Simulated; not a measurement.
# Void in SiC (68 atoms): cheaper and dearer calculations compared

Aim: see how far forces, energy, pressure and gap of void in SiC (68 atoms) move when the settings change, and what each change costs. A setting counts as converged where the r.m.s. difference of forces stays under 1 % of the r.m.s. force.

Calculated with an electronic-structure code; Kohn-Sham DFT, PBE, PAW (set soft_2), plane waves.

**1. The starting structure**

The cell holds 68 atoms: 34 Si and 34 C. Cell: a = 9.228 Å, b = 9.228 Å, c = 10.096 Å, α = 90.0°, β = 90.0°, γ = 120.0°. It derives from SiC (wurtzite), repeated 3×3×2. Wurtzite SiC (a = 3.076 Å, c = 5.048 Å), 3 x 3 x 2 conventional cells, the 2 Si, 2 C nearest the centre removed; not relaxed, displaced by a Gaussian of 0.02 Å. Nearest the centre at fractional (0.525, 0.519, 0.507): C65 at 2.41 Å, C30 at 2.48 Å, Si59 at 2.62 Å, Si37 at 2.65 Å, C36 at 2.66 Å, Si43 at 2.74 Å, Si35 at 2.76 Å, C66 at 3.10 Å.

**2. Plane-wave single point**

This run is the reference for what follows, at a cutoff of 420 eV.

The input, input.yaml:

```yaml
crystal:
  lattice:
    - [9.228, 0.0, 0.0]
    - [-4.614, 7.99168, 0.0]
    - [0.0, 0.0, 10.096]
  atoms:
    - { symbol: Si, position: [0.99845, 0.99875, 0.99975] }
    - { symbol: C, position: [0.11437, 0.22273, 0.06299] }
    - { symbol: Si, position: [0.11312, 0.21975, 0.24906] }
    - { symbol: C, position: [0.00174, 0.00092, 0.31226] }
    - { symbol: Si, position: [0.99918, 0.9958, 0.50178] }
    - { symbol: C, position: [0.11428, 0.22368, 0.5616], spin: 0.6 }
    - { symbol: Si, position: [0.10893, 0.22181, 0.75191] }
    - { symbol: C, position: [0.00043, 0.0033, 0.81114] }
    - { symbol: Si, position: [0.99836, 0.33308, 0.00197] }
    - { symbol: C, position: [0.11131, 0.55379, 0.06293] }
    - { symbol: Si, position: [0.10801, 0.5543, 0.25008] }
    - { symbol: C, position: [0.99918, 0.32989, 0.31322] }
    - { symbol: Si, position: [0.00249, 0.33611, 0.50045] }
    - { symbol: C, position: [0.11168, 0.55514, 0.56206] }
    - { symbol: Si, position: [0.11487, 0.556, 0.74799] }
    - { symbol: C, position: [7.0e-05, 0.33636, 0.8102] }
    - { symbol: Si, position: [0.99274, 0.66502, 0.00265] }
    - { symbol: C, position: [0.11337, 0.89244, 0.06536] }
    - { symbol: Si, position: [0.10955, 0.88586, 0.2521] }
    - { symbol: C, position: [0.9983, 0.66141, 0.31194] }
    - { symbol: Si, position: [0.99838, 0.6647, 0.50051] }
    - { symbol: C, position: [0.11701, 0.89168, 0.56503] }
    - { symbol: Si, position: [0.10895, 0.88867, 0.74679] }
    - { symbol: C, position: [0.99504, 0.66158, 0.80949] }
    - { symbol: Si, position: [0.33363, 0.99736, 0.99499] }
    - { symbol: C, position: [0.44518, 0.22201, 0.06206] }
    - { symbol: Si, position: [0.43977, 0.21808, 0.24894] }
    - { symbol: C, position: [0.33031, 0.9986, 0.31195] }
    - { symbol: Si, position: [0.33222, 0.00182, 0.49902] }
    - { symbol: C, position: [0.45012, 0.22682, 0.55821], spin: 0.6 }
    - { symbol: Si, position: [0.44138, 0.22147, 0.75131] }
    - { symbol: C, position: [0.33285, 0.99933, 0.80934] }
    - { symbol: Si, position: [0.33177, 0.33259, 0.00097] }
    - { symbol: C, position: [0.44337, 0.55207, 0.06331] }
    - { symbol: Si, position: [0.44291, 0.54985, 0.25015] }
    - { symbol: C, position: [0.33098, 0.33146, 0.31067], spin: 0.6 }
    - { symbol: Si, position: [0.44469, 0.55639, 0.75223], spin: 0.6 }
    - { symbol: C, position: [0.3375, 0.3315, 0.81295] }
    - { symbol: Si, position: [0.335, 0.66751, 0.99847] }
    - { symbol: C, position: [0.44542, 0.88607, 0.06146] }
    - { symbol: Si, position: [0.44253, 0.8873, 0.24639] }
    - { symbol: C, position: [0.33071, 0.66836, 0.31196] }
    - { symbol: Si, position: [0.33416, 0.66983, 0.50072], spin: 0.6 }
    - { symbol: C, position: [0.44372, 0.8874, 0.5643] }
    - { symbol: Si, position: [0.44626, 0.89029, 0.74857] }
    - { symbol: C, position: [0.33241, 0.67111, 0.81353] }
    - { symbol: Si, position: [0.66705, 0.00078, 0.9984] }
    - { symbol: C, position: [0.78034, 0.22651, 0.06258] }
    - { symbol: Si, position: [0.77668, 0.22119, 0.24666] }
    - { symbol: C, position: [0.66759, 0.0015, 0.31191] }
    - { symbol: Si, position: [0.66289, 0.99792, 0.49778] }
    - { symbol: C, position: [0.77598, 0.22427, 0.56372] }
    - { symbol: Si, position: [0.78005, 0.22167, 0.75119] }
    - { symbol: C, position: [0.66737, 0.00038, 0.81351] }
    - { symbol: Si, position: [0.66528, 0.3331, 0.00029] }
    - { symbol: C, position: [0.77721, 0.55904, 0.06219] }
    - { symbol: Si, position: [0.78154, 0.55587, 0.25223] }
    - { symbol: C, position: [0.66604, 0.32906, 0.31307] }
    - { symbol: Si, position: [0.67134, 0.33808, 0.49955] }
    - { symbol: Si, position: [0.78137, 0.55688, 0.75331], spin: 0.6 }
    - { symbol: C, position: [0.66741, 0.33308, 0.81289] }
    - { symbol: Si, position: [0.66926, 0.6674, 0.0001] }
    - { symbol: C, position: [0.77577, 0.88216, 0.06006] }
    - { symbol: Si, position: [0.78, 0.89165, 0.25184] }
    - { symbol: C, position: [0.66963, 0.67071, 0.3109], spin: 0.6 }
    - { symbol: C, position: [0.78077, 0.89303, 0.55864], spin: 0.6 }
    - { symbol: Si, position: [0.77922, 0.89038, 0.7484] }
    - { symbol: C, position: [0.66831, 0.67229, 0.81346] }
magnetization:
  spin_polarized: true
kpoints:
  mp_grid: { grid: [2, 2, 1] }
hamiltonian:
  xc: pbe
scf:
  occupations: { method: fermi_dirac, width: 0.025 }
  lower_state_search: "off"
output:
  forces: true
  stress: true
  populations: true
  dos:
    method: { smearing: { sigma: 0.15 } }
    de: 0.1
    projected: { site_lists: { C: [C], Si: [Si] } }
  eigenvalues: true
  write_density: true
  write_potential: true
  volumetric_format: npy
```

Started as:

```console
$ dft run input.yaml --threads 4 --pin off --max-ram 8192MiB --backend cpu --events-out ev --progress --plain --runs-dir out
```

Numbers of over 12 decimals in the logs are rounded to 6 here.

Output:

```text
Engine: dft, aarch64-unknown-linux-gnu
Pseudopotentials: kind: paw
Pseudopotential: Si, paw, valence charge 4, recommended cutoff 420 eV (normal), Si.paw
Pseudopotential: C, paw, valence charge 4, recommended cutoff 420 eV (normal), C.paw
Functional definition: PBE
  parameter kappa = 0.804
  parameter beta = 0.066725
  exchange = pbe_x(kappa = kappa, mu = beta*pi^2/3)
  correlation = pbe_c(beta = beta)
Crystal: 68 atoms, lattice volume = 744.552 Å³
Basis set: ecut = 420 eV, 14493 PW (Γ), exchange–correlation on 128×128×144 points (8 copies of the dense FFT grid, shifted against one another)
Bands: 207, of which v1, the nominal top of the filled ones, is band 136 counted from 1 (135 counted from 0)
Symmetry: 1 space group operations
Space group: P1 (ITA 1), of the structure as read, at distance tolerance 9.1e-5 Å
Magnetic group: BNS 1.1 (UNI 1), of the structure as read, at distance tolerance 9.1e-5 Å
k-points: 4
Non-local potential: Si, projectors of the file, l = 0: 2, l = 1: 2, l = 2: 2
Non-local potential: C, projectors of the file, l = 0: 2, l = 1: 2, l = 2: 1
PAW form: soft (Blöchl's): semilocal exchange-correlation on the pseudo side does not see the compensation charge
PAW one-centre angular grid: Si, 110 points (default); XC on 64 Gauss nodes
PAW one-centre angular grid: C, 110 points (default); XC on 64 Gauss nodes
Initial density: superposition of atomic densities (chi_scale 0.1, normalization cell)
Starting moments: Σ|m| = 4.8 μB on 8 of 68 sites
Initial wavefunctions: pseudopotential atomic-orbital guess
Functional: x = pbe(κ = 0.804, μ = 0.219515), c = pbe(β = 0.066725)
SCF iter   1: F=—  HF=-30209.646041 eV  |F-HF|=—  |Δ(HF+E_count)|=         —  Δρ=7.54e-2 (↑7.37e-2 ↓7.54e-2)  dr2=2.20e2  dr2_m=2.88e-1  M=1.824 μB ∫|m|=2.314 μB  β_m=0.30  ethr=3.10e-3  ⟨swp⟩=6.0  Hψ=7339  notcnv=0  defer=315
preconditioner: auto → Kerker (q_TF=auto, 2.307 Å⁻¹)  [metal: Δε(μ)=0.030 eV  Ē_g=12.548 eV  σ=0.025 eV  W_gap=0.29  n_scr=144 (ndim 8)  ℏωp=22.4 eV  f_vac=0.000  D(μ)=5.89/eV (n_scr^D=20)]
spin=Collinear: Kerker preconditioning applied to the charge; magnetization (m = ρ↑ − ρ↓) channel mixes plain (no charge-response kernel on spin).
SCF iter   2: F=—  HF=-30170.595794 eV  |F-HF|=—  |Δ(HF+E_count)|=    3.91e1  Δρ=4.58e-2 (↑4.47e-2 ↓4.58e-2)  dr2=8.15e1  dr2_m=1.38e-1  M=1.896 μB ∫|m|=2.248 μB  β_m=0.30  ethr=3.10e-3  ⟨swp⟩=3.0  Hψ=3047  notcnv=0  defer=522
SCF iter   3: F=—  HF=-30149.384712 eV  |F-HF|=—  |Δ(HF+E_count)|=    2.12e1  Δρ=1.63e-2 (↑1.60e-2 ↓1.63e-2)  dr2=5.99e0  dr2_m=1.09e-1  M=1.892 μB ∫|m|=2.160 μB  β_m=0.30  ethr=3.10e-3  ⟨swp⟩=4.0  Hψ=2329  notcnv=0  defer=522
SCF iter   4: F=—  HF=-30148.643200 eV  |F-HF|=—  |Δ(HF+E_count)|=   7.42e-1  Δρ=7.79e-3 (↑7.05e-3 ↓7.79e-3)  dr2=1.28e0  dr2_m=6.26e-2  M=1.964 μB ∫|m|=2.180 μB  β_m=0.30  ethr=2.20e-3  ⟨swp⟩=2.8  Hψ=1958  notcnv=0  defer=519
SCF iter   5: F=—  HF=-30148.632866 eV  |F-HF|=—  |Δ(HF+E_count)|=   1.03e-2  Δρ=3.79e-3 (↑3.58e-3 ↓3.79e-3)  dr2=3.26e-1  dr2_m=4.33e-2  M=2.009 μB ∫|m|=2.200 μB  β_m=0.30  ethr=4.72e-4  ⟨swp⟩=2.8  Hψ=1680  notcnv=0  defer=520
SCF iter   6: F=—  HF=-30148.663169 eV  |F-HF|=—  |Δ(HF+E_count)|=   3.03e-2  Δρ=2.82e-3 (↑2.82e-3 ↓2.48e-3)  dr2=9.97e-2  dr2_m=3.38e-2  M=2.001 μB ∫|m|=2.179 μB  β_m=0.30  ethr=1.20e-4  ⟨swp⟩=2.0  Hψ=2013  notcnv=0  defer=520
SCF iter   7: F=—  HF=-30148.690811 eV  |F-HF|=—  |Δ(HF+E_count)|=   2.76e-2  Δρ=2.09e-3 (↑2.09e-3 ↓2.09e-3)  dr2=5.17e-2  dr2_m=2.29e-2  M=2.007 μB ∫|m|=2.177 μB  β_m=0.30  ethr=3.67e-5  ⟨swp⟩=3.2  Hψ=2347  notcnv=0  defer=520
SCF iter   8: F=—  HF=-30148.705702 eV  |F-HF|=—  |Δ(HF+E_count)|=   1.49e-2  Δρ=1.73e-3 (↑1.73e-3 ↓1.66e-3)  dr2=2.31e-2  dr2_m=1.77e-2  M=2.003 μB ∫|m|=2.172 μB  β_m=0.30  ethr=1.90e-5  ⟨swp⟩=2.6  Hψ=2161  notcnv=0  defer=520
SCF iter   9: F=—  HF=-30148.716400 eV  |F-HF|=—  |Δ(HF+E_count)|=   1.07e-2  Δρ=1.44e-3 (↑1.41e-3 ↓1.44e-3)  dr2=6.11e-3  dr2_m=1.33e-2  M=2.002 μB ∫|m|=2.173 μB  β_m=0.30  ethr=8.49e-6  ⟨swp⟩=2.4  Hψ=2174  notcnv=0  defer=520
SCF iter  10: F=—  HF=-30148.725244 eV  |F-HF|=—  |Δ(HF+E_count)|=   8.84e-3  Δρ=1.30e-3 (↑1.23e-3 ↓1.30e-3)  dr2=2.56e-3  dr2_m=1.07e-2  M=2.003 μB ∫|m|=2.179 μB  β_m=0.30  ethr=2.25e-6  ⟨swp⟩=2.0  Hψ=2119  notcnv=0  defer=520
[...]
spin-set hold released at iteration 12 (site moments contracting): the magnetisation degrees of freedom join the quasi-Newton model from the next iteration; the mixer history was flushed
[...]
preconditioner: auto → Resta (q_TF=auto, 2.307 Å⁻¹)  ε∞=4.7  [insulator: Δε(μ)=0.149 eV  Ē_g=11.649 eV  σ=0.025 eV  W_gap=0.90  n_scr=144 (ndim 8)  ℏωp=22.4 eV  f_vac=0.002  D(μ)=1.42/eV (n_scr^D=0)  ε∞_Penn≈4.7]
spin=Collinear: Resta preconditioning applied to the charge; magnetization (m = ρ↑ − ρ↓) channel mixes plain (no charge-response kernel on spin).
[...]
SCF iter  15: F=—  HF=-30148.756899 eV  |F-HF|=—  |Δ(HF+E_count)|=   4.34e-3  Δρ=3.72e-4 (↑3.42e-4 ↓3.72e-4)  dr2=1.96e-4  dr2_m=8.46e-4  M=1.987 μB ∫|m|=2.332 μB  β_m=0.85  ethr=1.19e-7  ⟨swp⟩=3.0  Hψ=2697  notcnv=0  defer=520
SCF iter  16: F=—  HF=-30148.759455 eV  |F-HF|=—  |Δ(HF+E_count)|=   2.56e-3  Δρ=1.16e-4 (↑1.16e-4 ↓9.99e-5)  dr2=4.10e-4  dr2_m=3.19e-5  M=1.986 μB ∫|m|=2.435 μB  β_m=0.75  ethr=7.22e-8  ⟨swp⟩=3.6  Hψ=3250  notcnv=0  defer=520
SCF iter  17: F=—  HF=-30148.759427 eV  |F-HF|=—  |Δ(HF+E_count)|=   2.87e-5  Δρ=6.77e-5 (↑5.33e-5 ↓6.77e-5)  dr2=1.06e-4  dr2_m=1.57e-5  M=1.986 μB ∫|m|=2.436 μB  β_m=0.78  ethr=7.22e-8  ⟨swp⟩=2.1  Hψ=2163  notcnv=0  defer=520
SCF iter  18: F=—  HF=-30148.759450 eV  |F-HF|=—  |Δ(HF+E_count)|=   2.38e-5  Δρ=3.72e-5 (↑2.91e-5 ↓3.72e-5)  dr2=1.37e-5  dr2_m=6.01e-6  M=1.986 μB ∫|m|=2.439 μB  β_m=0.88  ethr=3.91e-8  ⟨swp⟩=2.0  Hψ=2013  notcnv=0  defer=520
SCF iter  19: F=—  HF=-30148.760988 eV  |F-HF|=—  |Δ(HF+E_count)|=   1.54e-3  Δρ=1.75e-5 (↑1.33e-5 ↓1.75e-5)  dr2=6.77e-6  dr2_m=1.05e-6  M=1.987 μB ∫|m|=2.444 μB  β_m=0.94  ethr=5.03e-9  ⟨swp⟩=2.9  Hψ=2570  notcnv=0  defer=520
SCF iter  20: F=—  HF=-30148.760990 eV  |F-HF|=—  |Δ(HF+E_count)|=   2.00e-6  Δρ=1.03e-5 (↑6.78e-6 ↓1.03e-5)  dr2=4.29e-6  dr2_m=8.86e-8  M=1.987 μB ∫|m|=2.446 μB  β_m=0.78  ethr=2.49e-9  ⟨swp⟩=2.1  Hψ=2114  notcnv=0  defer=520
SCF iter  21: F=—  HF=-30148.760989 eV  |F-HF|=—  |Δ(HF+E_count)|=   3.50e-7  Δρ=2.49e-6 (↑2.44e-6 ↓2.49e-6)  dr2=1.92e-7  dr2_m=1.91e-8  M=1.987 μB ∫|m|=2.446 μB  β_m=0.78  ethr=1.58e-9  ⟨swp⟩=2.0  Hψ=2003  notcnv=0  defer=520
iter 22 did not close the SCF: its close was put off for a magnetic moment that had not settled (scf_convergence_deferred on its scf_iter line)
SCF iter  22: F=-30148.760989 eV  HF=-30148.760989 eV  |F-HF|=4.91e-9  |Δ(HF+E_count)|=   2.66e-8  Δρ=1.22e-6 (↑8.65e-7 ↓1.22e-6)  dr2=2.64e-8  dr2_m=4.77e-9  M=1.987 μB ∫|m|=2.446 μB  β_m=0.87  ethr=3.68e-11  ⟨swp⟩=22.8  Hψ=15468  notcnv=0
SCF iter  23: F=-30148.760989 eV  HF=-30148.760989 eV  |F-HF|=2.91e-10  |Δ(HF+E_count)|=   1.32e-8  Δρ=5.04e-7 (↑5.04e-7 ↓3.78e-7)  dr2=3.17e-9  dr2_m=1.00e-9  M=1.987 μB ∫|m|=2.446 μB  ethr=9.72e-12  ⟨swp⟩=6.0  Hψ=8915  notcnv=0
SCF 1 converged in 23 iterations: F = -30148.760989 eV  dr2 = 3.17e-9
  greatest PAW one-centre occupation: 0.681 electrons in one spin orbital (limit 2), on the C atom at site 35 (counted from 0), in its partial waves of l = 0
SCF converged after 23 iterations
Magnetization: 1.9869 μB (136.9934 up, 135.0066 down)
Absolute magnetization: 2.4504 μB (∫|ρ↑−ρ↓|, with the PAW one-centre terms)
Spin contamination: 0.1379 ħ² per cell (⟨S²⟩ above its minimum at these occupations)
Per-site moments (μB) at R_I (Å): [(0.00221824, 0.776117), (0.019330, 0.761810), (0.00137039, 0.762721), (0.000103312, 0.767940), (-0.000221005, 0.758340), [...]
Free energy (F): -30148.760989 eV
Harris-Foulkes:  -30148.760989 eV  (|F-HF|=2.91e-10)
Internal energy: -30148.758456 eV  (E = F + TS)
E sigma→0 (E₀):  -30148.759722 eV
Entropy (-TS):   -0.002534 eV (-0.037 meV/atom)
Fermi energy:    9.431556 eV
--- Per-component energies (eV) ---
  E_band       = 779.873200
  E_kinetic    = 4575.678536
  E_local      = -4563.467781  (includes V_loc(G=0)·N_el)
  E_nonlocal   = 1764.624855
  E_hartree    = 1504.946321
  E_xc         = -3572.043991
  E_vxc        = -3698.112182  (∫ρ·V_xc dr)
  E_paw        = -20807.027186  (= ΣΔE_a)
  E_vpaw       = -308.743661  (= ΣTr[D̂ρ^β])
  E_aug_tail   = 0.000451  (compensation charges beyond the density's cutoff)
  E_ewald      = -9051.469660
  E_smearing   = -0.002534  (= −TS)
  E_closure    = 0.000000  (closes the sum)
  Σ components = -30148.760989   (vs F -30148.760989, Δ=0.00e0)
--- Forces (eV/Å), atoms counted from 1 ---
  atom   1  Si     0.24669151     0.21398870     0.32265209
  atom   2  C     -1.07975937    -0.43869013    -0.63723396
  atom   3  Si    -0.23638746     0.40875431     1.29610245
  atom   4  C      0.13081602    -0.53495086    -0.09149955
  atom   5  Si     0.04255923     1.15590798    -0.74131061
  atom   6  C     -1.30374775    -1.39828169     0.58326510
  atom   7  Si     0.85302969     0.69278670    -1.17156160
  atom   8  C      0.32548492    -0.77462351     0.32902109
  atom   9  Si     0.81320873     0.20325911    -0.36268980
  atom  10  C     -0.61314638     0.69438550    -0.48107543
  atom  11  Si     1.07049718    -0.75412623     0.42383892
  atom  12  C     -0.33700863     0.34818440    -0.66116139
  atom  13  Si     0.78186989    -0.87867580    -0.41089581
  atom  14  C     -0.30277908     0.22069372     0.06147418
[...]
atom  67  Si    -0.24113528     0.21088940    -1.02947511
  atom  68  C      0.56736278    -0.95139208    -1.19292653
  max |Σ_I F_I| component: 1.44e-5 eV/Å
--- Stress (GPa, compression-positive) ---
        2.157027       0.015559      -0.398313
        0.015559       1.711261      -0.114886
       -0.398313      -0.114886       1.862821
  P = ⅓ Tr σ = 1.9104 GPa (19.104 kbar)
--- Band table (eV; the first three rows and the last of 8) ---
  k-point 0 ↑: bands = ["-6.6799", "-5.5405", "-5.4193", "-4.9916", [... 191 levels ...], "16.1857", "16.2431", "16.2518", "16.3293", "16.3506", "16.3947", "16.4803", "16.5435", "16.6034", "16.7091", "16.8152", "16.8685"]
[...]
--- Löwdin populations: 68 sites ---
  site symbol       q [e]    m [muB]
     0     Si      2.9421     0.0037
     1      C      4.9971     0.0324
     2     Si      2.9240    -0.0065
[...]
67      C      4.9608     0.0060
  spilling = 0.010405 (of n_electrons = 272.000000)
```

It took 68 s on 4 threads of Arm Neoverse V2, shared host; peak memory 3.5 GiB; 4.4 min of CPU time.

The run gave:

- free energy: -30148.7610 eV
- free energy per atom: -443.3641 eV/atom
- SCF cycles: 23
- pressure: 1.91 GPa
- r.m.s. force component: 0.6714 eV/Å
- longest force: 1.999 eV/Å
- Fermi energy: 9.432 eV
- gap (highest filled to lowest empty level): 0.1849 eV
- levels partly filled by over 2 per cent: 1
- total moment: 1.987 μB
- absolute moment: 2.45 μB
- spilling of the projection: 0.0104

The r.m.s. force component of 0.67 eV/Å and the pressure of 1.9 GPa set the scale for the differences below.

[end of part 1 of 4]

[Logs are printed without paths, hosts, clocks, repeated set-up lines and the standing remarks that a program may print on its own settings, such as how far it seeks lower states.]

[Hosts, paths, dates, database ids (printed as entryN), source tags and the programs' standing remarks are cut or masked in the printed files.]
